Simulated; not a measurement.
# Simulated STM of Nb(310), part 2 of 4

What would an STM show on Nb(310) at several biases?

Plane-wave DFT, PBEsol, built-in PAW (the session's first sound run).

So far, work function, upper face (eV): step 2 (relaxing the slab) 3.80.

### 3. Band densities for the images

This step: plane-wave DFT, PBEsol, built-in PAW; Tersoff-Hamann images.

In the Tersoff-Hamann model the current follows the density of the states between the Fermi level and the bias, at the tip's place. That density is a faint tail, so the mesh is dense, empty bands are added and converged tightly, and narrow windows give the spectrum.

input.yaml reads:

```yaml
crystal:
  lattice:
    - [3.3, 0.0, 0.0]
    - [-1.65, 5.21775814, 0.0]
    - [0.0, 0.0, 25.3484130228]
  atoms:
    - { symbol: Nb, position: [0.9, 0.8, 0.3353267123] }
    - { symbol: Nb, position: [0.2, 0.4, 0.3764950342] }
    - { symbol: Nb, position: [0.5, 0.0, 0.4176633561] }
    - { symbol: Nb, position: [0.8017989048, 0.6035176717, 0.454789244] }
    - { symbol: Nb, position: [0.1016427303, 0.2028856727, 0.4968647166] }
    - { symbol: Nb, position: [0.3975427615, 0.7942922094, 0.5386221011] }
    - { symbol: Nb, position: [0.6970311685, 0.3931604408, 0.5785347141] }
    - { symbol: Nb, position: [-0.0111425254, -0.0238343652, 0.6188927139] }
    - { symbol: Nb, position: [0.2931521357, 0.5846288442, 0.6497520319] }
kpoints:
  mp_grid: { grid: [20, 12, 1] }
hamiltonian:
  xc: pbesol
scf:
  occupations: { method: fermi_dirac, width: 0.05 }
  convergence: { dr2_threshold: 1.0e-09 }
  n_extra_bands: 20
efield:
  axis: 3
  dipole_correction: true
  ramp_position: 0.97
  ramp_width: 0.06
output:
  band_densities:
    - { e_range: [-0.2, 0] }
    - { e_range: [-0.7, 0] }
    - { e_range: [-1.5, 0] }
    - { e_range: [0, 0.2] }
    - { e_range: [0, 0.7] }
    - { e_range: [0, 1.5] }
    - { e_range: [-2.0, -1.8] }
    - { e_range: [-1.8, -1.6] }
    - { e_range: [-1.6, -1.4] }
    - { e_range: [-1.4, -1.2] }
    - { e_range: [-1.2, -1.0] }
    - { e_range: [-1.0, -0.8] }
    - { e_range: [-0.8, -0.6] }
    - { e_range: [-0.6, -0.4] }
    - { e_range: [-0.4, -0.2] }
    - { e_range: [0.2, 0.4] }
    - { e_range: [0.4, 0.6] }
    - { e_range: [0.6, 0.8] }
    - { e_range: [0.8, 1.0] }
    - { e_range: [1.0, 1.2] }
    - { e_range: [1.2, 1.4] }
    - { e_range: [1.4, 1.6] }
    - { e_range: [1.6, 1.8] }
    - { e_range: [1.8, 2.0] }
  band_residual_tolerance: 0.0001
  dos: { projected: true, e_range: [-5, 4] }
  write_potential: true
  write_density: true
  volumetric_format: npy
```

Run with:

```bash
> dft run input.yaml --threads 4 --pin off --max-ram 6144MiB --backend cpu --events-out ev --progress --plain --runs-dir out
```

Numbers of over 12 decimals in the logs are rounded to 6 here.

Log:

```text
[...]
Crystal: 9 atoms, lattice volume = 436.464 Å³
Basis set: ecut = 420 eV, 8569 PW (Γ)
Bands: 79, of which v1, the nominal top of the filled ones, is band 59 counted from 1 (58 counted from 0)
Symmetry: 1 space group operations
[...]
k-points: 122 of 240 (time reversal used)
[...]
SCF iter   1: F=—  HF=-40453.498734 eV  |F-HF|=—  |Δ(HF+E_count)|=         —  Δρ=9.75e-3  dr2=6.93e0  ethr=1.77e-3  p=-0.023 e·Å  D=-9.70e-3 V/Å  ΔV_dip=0.25 eV  dr2_dipole=3.47e-2  V_vac-E_F(+/−)=4.34/4.09 eV  ⟨swp⟩=8.6  Hψ=43597  notcnv=0  defer=351
[...]
SCF iter  11: F=-40453.274809 eV  HF=-40453.274809 eV  |F-HF|=8.73e-11  |Δ(HF+E_count)|=   1.06e-9  Δρ=1.81e-7  dr2=4.29e-10  ethr=1.00e-12  p=-0.015 e·Å  D=-6.28e-3 V/Å  ΔV_dip=0.16 eV  dr2_dipole=1.54e-11  V_vac-E_F(+/−)=3.80/3.64 eV  ⟨swp⟩=18.4  Hψ=43674  notcnv=0
SCF 1 converged in 11 iterations: F = -40453.274809 eV  dr2 = 4.29e-10
[...]
NSCF: frozen V_eff on 6 k-points
efield: sawtooth ramp at fractional position 0.9700 (kept from the solve that this one continues, or follows in the run), width 0.0600; the density the first Hamiltonian is built on has a dipole p = -0.015 e·Å; the dipole correction subtracts the counter field D = -6.28e-3 V/Å, which shifts the + side's vacuum level by +0.16 eV against the − side's; the planar-averaged density in the ramp window peaks in size at 4.0e-7 e/Å³
[...]
SCF converged after 11 iterations
Free energy (F): -40453.274809 eV
[...]
Internal energy: -40453.171411 eV  (E = F + TS)
E sigma→0 (E₀):  -40453.223110 eV
Entropy (-TS):   -0.103398 eV (-11.489 meV/atom)
Fermi energy:    4.370684 eV
Dipole field:    D = -0.006274 V/Å  (p = -0.015133 e·Å, saw-weighted, corrected)
Work function:   Φ+ = 3.7986 eV   Φ− = 3.6396 eV
[...]
--- Band table (eV; the first three rows and the last of 122) ---
  k-point 0: bands = [... 55 lower, 4.2933, 4.2939, 4.3842, 4.5868, 4.6772, 4.7235, 5.0832, 5.0858, ... 16 higher]
  k-point 1: bands = [... 55 lower, 4.3244, 4.4228, 4.4516, 4.6566, 4.6927, 4.7186, 5.0713, 5.1404, ... 16 higher]
  k-point 2: bands = [... 55 lower, 4.3392, 4.4274, 4.5095, 4.6163, 4.6772, 4.9165, 5.0851, 5.1773, ... 16 higher]
  k-point 121: bands = [... 55 lower, 3.8774, 4.0385, 4.1150, 4.5479, 4.6316, 4.8442, 4.9147, 5.5319, ... 16 higher]
--- Band densities, each state counted as filled ---
  window                                       electrons  max residual (eV)  cut levels
  e_range: [-0.2, 0]                            2.300000             4.4e-6           0
  e_range: [-0.7, 0]                            8.366667             4.4e-6           0
  e_range: [-1.5, 0]                           18.875000             4.4e-6           0
  e_range: [0, 0.2]                             2.675000             1.7e-5           0
  e_range: [0, 0.7]                             7.008333             4.8e-5           0
  e_range: [0, 1.5]                            14.566667             4.8e-5           0
  e_range: [-2, -1.8]                           1.550000             3.3e-6           0
  e_range: [-1.8, -1.6]                         3.566667             3.4e-6           0
  e_range: [-1.6, -1.4]                         3.216667             3.4e-6           0
  e_range: [-1.4, -1.2]                         2.475000             3.3e-6           0
  e_range: [-1.2, -1]                           2.641667             3.3e-6           0
  e_range: [-1, -0.8]                           2.683333             3.3e-6           0
  e_range: [-0.8, -0.6]                         2.741667             3.4e-6           0
  e_range: [-0.6, -0.4]                         2.366667             3.3e-6           0
  e_range: [-0.4, -0.2]                         2.433333             3.3e-6           0
  e_range: [0.2, 0.4]                           1.925000             2.0e-5           0
  e_range: [0.4, 0.6]                           1.758333             4.8e-5           0
  e_range: [0.6, 0.8]                           1.658333             3.1e-5           0
  e_range: [0.8, 1]                             1.550000             3.4e-5           0
  e_range: [1, 1.2]                             1.775000             3.4e-5           0
  e_range: [1.2, 1.4]                           2.383333             3.5e-5           0
  e_range: [1.4, 1.6]                           1.633333             3.4e-5           0
  e_range: [1.6, 1.8]                           2.216667             3.5e-5           0
  e_range: [1.8, 2]                             1.783333             3.5e-5           0
```

It took 2.6 min on 4 threads of Intel Xeon Platinum 8259CL at 2.50GHz (Skylake/Cascade Lake), shared host; peak memory 4.1 GiB; 10 min of CPU time.

The column dr2 measures how far the density is from self-consistency, as an energy; F and HF (Harris–Foulkes) agree once it is small.

Numbers from this step:

- energy at zero smearing: -40453.2231 eV
- work function, upper face: 3.799 eV
- work function, lower face: 3.640 eV
- dipole along the normal: -0.01513 e·Å
- decay constant at -0.2 V: 0.9859 Å⁻¹
- decay constant at -0.7 V: 1.018 Å⁻¹
- decay constant at -1.5 V: 1.056 Å⁻¹
- decay constant at +0.2 V: 0.9980 Å⁻¹
- decay constant at +0.7 V: 0.9700 Å⁻¹
- decay constant at +1.5 V: 0.8825 Å⁻¹
- step between the vacuum levels: 0.1590 eV

Tip height over the top atom over a1 and a2. Constant current at the density 7.157e-04 e/Å^3, sample bias +0.7 V.

Values in Å, 12 rows by 16 columns, each cell a mean:
```
3.03 3.03 3.01 3.00 2.98 2.96 2.95 2.94 2.94 2.95 2.97 2.99 3.01 3.02 3.03 3.04
3.11 3.10 3.08 3.06 3.04 3.03 3.02 3.01 3.02 3.04 3.06 3.07 3.09 3.10 3.11 3.11
3.16 3.14 3.12 3.10 3.08 3.07 3.07 3.07 3.09 3.10 3.13 3.14 3.16 3.17 3.17 3.17
3.17 3.16 3.13 3.11 3.09 3.09 3.09 3.10 3.12 3.14 3.16 3.18 3.19 3.20 3.20 3.19
3.14 3.12 3.10 3.08 3.07 3.07 3.08 3.09 3.12 3.14 3.16 3.17 3.18 3.18 3.18 3.16
3.08 3.06 3.03 3.02 3.01 3.02 3.03 3.05 3.08 3.10 3.12 3.13 3.13 3.13 3.11 3.10
2.97 2.95 2.94 2.93 2.93 2.94 2.96 2.98 2.99 3.01 3.02 3.02 3.02 3.02 3.00 2.99
2.87 2.87 2.86 2.86 2.86 2.87 2.88 2.89 2.90 2.90 2.91 2.91 2.91 2.90 2.89 2.89
2.82 2.82 2.82 2.82 2.82 2.82 2.81 2.81 2.81 2.81 2.80 2.81 2.81 2.81 2.82 2.82
2.82 2.83 2.83 2.82 2.81 2.80 2.78 2.77 2.76 2.76 2.76 2.76 2.78 2.79 2.81 2.82
2.87 2.87 2.87 2.86 2.84 2.82 2.81 2.79 2.78 2.78 2.79 2.80 2.82 2.84 2.85 2.86
2.94 2.94 2.93 2.92 2.90 2.88 2.86 2.85 2.85 2.85 2.87 2.88 2.90 2.92 2.93 2.94
```
Columns: a1 from 0 to 0.958; rows upwards: a2 from 0 to 0.95.

Tip height over the top atom over a1 and a2. Constant current at the density 1.476e-05 e/Å^3, sample bias +0.7 V.

Ten even steps from '0' (4.92 Å) to '9' (5.08 Å):
```
655555554444444455555556
777666666555556666677777
888777776666677777888888
998888777777778888899999
999888888788888899999999
999888888888888999999999
988887777778888999999999
887777777777778888899888
766666666666677777887777
555554444555566666666666
443333333344444555555444
222222222222333333333332
111111111111122222221111
000000000000001111000000
000000000000000000000000
000000000000000000000000
000000000000000000000000
111111111111111111111111
333322222222222222222233
444444333333333333344444
```
Columns: a1 from 0 to 0.958; rows upwards: a2 from 0 to 0.95.

Tip height over the top atom over a1 and a2. Constant current at the density 7.412e-05 e/Å^3, sample bias +1.5 V.

Ten even steps from '_' (4.82 Å) to '@' (5.13 Å):
```
................................................
--------------::::::::::::::::::----------------
================================================
************************************************
################################################
%%%%%%%%%%%%%%%%%%%%%%%%%%%%%%%%%%%%%%%%%%%%%%%%
@@@@@@@@@@@@@@@@@@@@@@@@@@@@@@@@@@@@@@@@@@@@@@@@
@@@@@@@@@@@@@@@@@@@@@@@@@@@@@@@@@@@@@@@@@@@@@@@@
@@@@@@@@@@@@@@@@@@@@@@@@@@@@@@@@@@@@@@@@@@@@@@@@
@@@@@@@@@@@@@@@@@@@@@@@@@@@@@@@@@@@@@@@@@@@@@@@@
@@@@@@@@@@@@@@@@@@@@@@@@@@@@@@@@@@@@@@@@@@@@@@@@
%%%%%%%%%%%%%%%%%%%%%%%%%%%%%%%%%%%%%%%%%%%%%%%%
************************************************
++++++++++++++++++++++++++++++++++++++++++++++++
------------------------------------------------
::::::::::::::::::::::::::::::::::::::::::::::::
......................______________............
________________________________________________
________________________________________________
________________________________________________
```
Columns: a1 from 0 to 0.958; rows upwards: a2 from 0 to 0.95.

Tip height over the top atom over a1 and a2. Constant current at the density 4.916e-04 e/Å^3, sample bias -0.7 V.

Values in Å, 12 rows by 16 columns, each cell a mean:
```
2.92 2.92 2.91 2.91 2.90 2.90 2.89 2.89 2.89 2.89 2.90 2.90 2.91 2.91 2.92 2.92
3.01 3.00 3.00 3.00 2.99 2.99 2.98 2.98 2.98 2.99 2.99 3.00 3.00 3.01 3.01 3.01
3.08 3.08 3.08 3.08 3.07 3.07 3.07 3.07 3.07 3.07 3.08 3.08 3.08 3.08 3.09 3.09
3.14 3.14 3.14 3.14 3.14 3.14 3.14 3.14 3.14 3.14 3.14 3.14 3.14 3.14 3.14 3.14
3.15 3.16 3.16 3.16 3.16 3.16 3.16 3.16 3.16 3.15 3.15 3.15 3.15 3.15 3.15 3.15
3.14 3.14 3.14 3.14 3.14 3.14 3.14 3.14 3.13 3.13 3.13 3.13 3.12 3.13 3.13 3.13
3.07 3.07 3.08 3.08 3.08 3.08 3.07 3.07 3.06 3.06 3.05 3.05 3.05 3.06 3.06 3.06
2.98 2.98 2.99 2.99 2.98 2.98 2.98 2.97 2.97 2.96 2.96 2.96 2.96 2.97 2.97 2.97
2.88 2.88 2.89 2.88 2.88 2.88 2.87 2.87 2.86 2.86 2.86 2.86 2.86 2.87 2.87 2.88
2.80 2.80 2.80 2.80 2.79 2.79 2.79 2.78 2.78 2.78 2.78 2.78 2.78 2.79 2.79 2.80
2.78 2.78 2.78 2.78 2.78 2.77 2.77 2.77 2.76 2.76 2.77 2.77 2.77 2.77 2.78 2.78
2.83 2.83 2.82 2.82 2.81 2.81 2.80 2.80 2.80 2.80 2.80 2.81 2.81 2.82 2.82 2.82
```
Columns: a1 from 0 to 0.958; rows upwards: a2 from 0 to 0.95.

Density over a1 and a2. Constant height 5 Å over the top atom, sample bias +1.5 V.

Values in units of 1e-5 e/Å³, 12 rows by 16 columns, each cell a mean:
```
6.1 6.1 6.1 6.1 6.1 6.1 6.1 6.1 6.1 6.1 6.1 6.1 6.1 6.1 6.1 6.1
6.9 6.9 6.9 6.9 6.9 6.9 6.9 6.9 6.9 6.9 6.9 6.9 6.9 6.9 6.9 6.9
7.9 7.9 7.9 7.9 7.9 7.9 7.9 7.9 7.9 7.9 7.9 7.9 7.9 7.9 7.9 7.9
8.8 8.8 8.8 8.8 8.8 8.8 8.8 8.8 8.8 8.8 8.8 8.8 8.8 8.8 8.8 8.8
9.3 9.3 9.3 9.3 9.3 9.3 9.3 9.3 9.3 9.3 9.3 9.3 9.3 9.3 9.3 9.3
9.3 9.3 9.3 9.3 9.3 9.3 9.3 9.3 9.3 9.3 9.3 9.3 9.3 9.3 9.3 9.3
8.7 8.7 8.7 8.7 8.7 8.7 8.7 8.7 8.7 8.7 8.7 8.7 8.7 8.7 8.7 8.7
7.9 7.9 7.9 7.9 7.9 7.9 7.9 7.9 7.8 7.8 7.8 7.8 7.8 7.8 7.9 7.9
6.9 6.9 6.9 6.9 6.9 6.9 6.9 6.9 6.9 6.9 6.9 6.9 6.9 6.9 6.9 6.9
6.0 6.0 6.0 6.0 6.0 6.0 6.0 6.0 6.0 6.0 6.0 6.0 6.0 6.0 6.0 6.0
5.6 5.6 5.6 5.6 5.6 5.6 5.6 5.6 5.5 5.5 5.6 5.6 5.6 5.6 5.6 5.6
5.6 5.6 5.6 5.6 5.6 5.6 5.6 5.5 5.5 5.5 5.6 5.6 5.6 5.6 5.6 5.6
```
Columns: a1 from 0 to 0.958; rows upwards: a2 from 0 to 0.95.

The local density of states 4 A over the top atom by energy, zero at the Fermi level; values in e/(Å³ eV):

| energy (eV) | mean over the cell | over Nb (atom 9) |
| --- | --- | --- |
| -1.90 | 8.9e-6 | 1.1e-5 |
| -1.70 | 1.5e-5 | 1.2e-5 |
| -1.50 | 1.8e-5 | 1.8e-5 |
| -1.30 | 2.1e-5 | 2.2e-5 |
| -1.10 | 3.5e-5 | 3.6e-5 |
| -0.90 | 3.0e-5 | 3.3e-5 |
| -0.70 | 6.8e-5 | 7.2e-5 |
| -0.50 | 4.3e-5 | 5.3e-5 |
| -0.30 | 8.2e-5 | 1.0e-4 |
| -0.10 | 1.7e-4 | 2.2e-4 |
| 0.10 | 1.2e-4 | 1.4e-4 |
| 0.30 | 1.6e-4 | 1.7e-4 |
| 0.50 | 1.6e-4 | 1.6e-4 |
| 0.70 | 2.0e-4 | 2.7e-4 |
| 0.90 | 2.2e-4 | 3.1e-4 |
| 1.10 | 4.2e-4 | 5.8e-4 |
| 1.30 | 6.3e-4 | 8.6e-4 |
| 1.50 | 6.9e-4 | 0.00112 |
| 1.70 | 6.4e-4 | 0.00110 |
| 1.90 | 3.3e-4 | 5.3e-4 |

States from 0 to 0.7 eV. The planar mean of the window's density by height over the top atom:

| height over the top atom (Å) | planar mean of the window's density (e/Å³) |
| --- | --- |
| 1.50 | 0.0101 |
| 1.75 | 0.00679 |
| 2.00 | 0.00447 |
| 2.25 | 0.00288 |
| 2.50 | 0.00183 |
| 2.75 | 0.00115 |
| 3.00 | 7.2e-4 |
| 3.25 | 4.4e-4 |
| 3.50 | 2.8e-4 |
| 3.75 | 1.7e-4 |
| 4.00 | 1.0e-4 |
| 4.25 | 6.5e-5 |
| 4.50 | 4.0e-5 |
| 4.75 | 2.4e-5 |
| 5.00 | 1.5e-5 |
| 5.25 | 9.0e-6 |
| 5.50 | 5.5e-6 |
| 5.75 | 3.3e-6 |
| 6.00 | 2.0e-6 |
| 6.25 | 1.2e-6 |
| 6.50 | 7.4e-7 |
| 6.75 | 4.5e-7 |
| 7.00 | 2.8e-7 |

Projected DOS per atom over height of the atomic layer and energy from the Fermi level. Layers: Nb Nb Nb Nb Nb Nb Nb Nb Nb from below.

Ten even steps from '_' (0.02 states/eV) to '@' (2.32 states/eV), each cell a mean:
```
==++++**++**++====
++======--==--====
**++----------==++
**==--::--::--++**
@@++--::::--::==%%
%%==::::..::..==++
##--::::::::::==++
@@++----++==--****
%%======++==--++**
@@++++++**====++##
%%##++++====++##%%
##**++++==++++****
##%%%%%%@@%%@@%%%%
======----==++====
==++++========++==
--++++++==++++++==
--==++++++++++====
..--==++++++++--::
__......::::::....
__________________
__________________
__________________
```
Columns: height of the atomic layer (Å) from 8.5 to 16.5 (not evenly spaced); rows upwards: energy from the Fermi level (eV) from -4.97 to 2.87.

Band density in the ca plane at fractional y = 0.000, with atoms of Nb within 0.2 Å of it.

Values in units of 1e-2 Å⁻³, 5 rows by 16 columns, each cell a mean:
```
0.0 0.2 0.8 1.3 0.9 0.8 1.0 1.1 0.6 1.8 3.6 1.6 0.3 0.1 0.0 0.0
0.0 0.2 0.5 0.7 1.5 1.9 1.3 1.3 0.9 0.9 1.1 0.8 0.3 0.1 0.0 0.0
0.0 0.2 0.4 0.5 2.2 2.9 1.4 1.3 1.0 0.6 0.7 0.6 0.2 0.1 0.0 0.0
0.0 0.2 0.5 0.9 1.1 1.4 1.2 1.3 0.8 1.2 1.6 1.0 0.3 0.1 0.0 0.0
0.0 0.2 0.8 1.5 0.9 0.8 1.0 0.9 0.5 1.9 4.0 1.8 0.3 0.1 0.0 0.0
```
Columns run along c (16.0 Å, from fractional 0.22 to 0.85 of the cell), rows up along a (3.3 Å). Atoms in or near the plane, at fractional coordinates: Nb at (0.42, 0.50), Nb at (0.62, 0.99).

Band density in the ca plane at fractional y = 0.000, with atoms of Nb within 0.2 Å of it.

Values in Å⁻³, 5 rows by 16 columns, each cell a mean:
```
0.00 0.01 0.03 0.06 0.03 0.03 0.04 0.05 0.03 0.06 0.12 0.05 0.01 0.00 0.00 0.00
0.00 0.00 0.01 0.03 0.07 0.09 0.05 0.05 0.03 0.03 0.04 0.03 0.01 0.00 0.00 0.00
0.00 0.00 0.01 0.02 0.08 0.12 0.04 0.04 0.03 0.02 0.03 0.02 0.01 0.00 0.00 0.00
0.00 0.00 0.02 0.04 0.06 0.06 0.05 0.05 0.03 0.04 0.05 0.03 0.01 0.00 0.00 0.00
0.00 0.01 0.03 0.06 0.03 0.03 0.03 0.04 0.03 0.06 0.13 0.06 0.01 0.00 0.00 0.00
```
Columns run along c (16.0 Å, from fractional 0.22 to 0.85 of the cell), rows up along a (3.3 Å). Atoms in or near the plane, at fractional coordinates: Nb at (0.42, 0.50), Nb at (0.62, 0.99).

Band density in the ca plane at fractional y = 0.000, with atoms of Nb within 0.2 Å of it.

Values in Å⁻³, 5 rows by 16 columns, each cell a mean:
```
0.00 0.01 0.06 0.12 0.09 0.07 0.08 0.09 0.07 0.16 0.27 0.11 0.02 0.00 0.00 0.00
0.00 0.01 0.03 0.06 0.16 0.20 0.10 0.08 0.08 0.09 0.08 0.06 0.01 0.00 0.00 0.00
0.00 0.01 0.02 0.04 0.16 0.26 0.09 0.07 0.08 0.07 0.05 0.04 0.01 0.00 0.00 0.00
0.00 0.01 0.04 0.08 0.13 0.15 0.10 0.09 0.08 0.11 0.12 0.07 0.02 0.00 0.00 0.00
0.00 0.01 0.07 0.13 0.08 0.06 0.08 0.09 0.07 0.16 0.30 0.13 0.02 0.00 0.00 0.00
```
Columns run along c (16.0 Å, from fractional 0.22 to 0.85 of the cell), rows up along a (3.3 Å). Atoms in or near the plane, at fractional coordinates: Nb at (0.42, 0.50), Nb at (0.62, 0.99).

By hand: a state at energy E under a flat barrier decays with κ = 0.512 √(barrier in eV) Å⁻¹. For the window at +0.2 V the mean barrier is 3.80 − (+0.10) = 3.70 eV, so κ = 0.99 Å⁻¹ for states at the zone centre; the fit gives 1.00 Å⁻¹. The two agree.

Over the biases and setpoints the corrugation runs from 0.14 to 0.64 Å.

[end of part 2 of 4]

[Logs are printed without paths, hosts, clocks, repeated set-up lines and the standing remarks that a program may print on its own settings, such as how far it seeks lower states.]

[Hosts, paths, dates, database ids (printed as entryN), source tags and the programs' standing remarks are cut or masked in the printed files.]
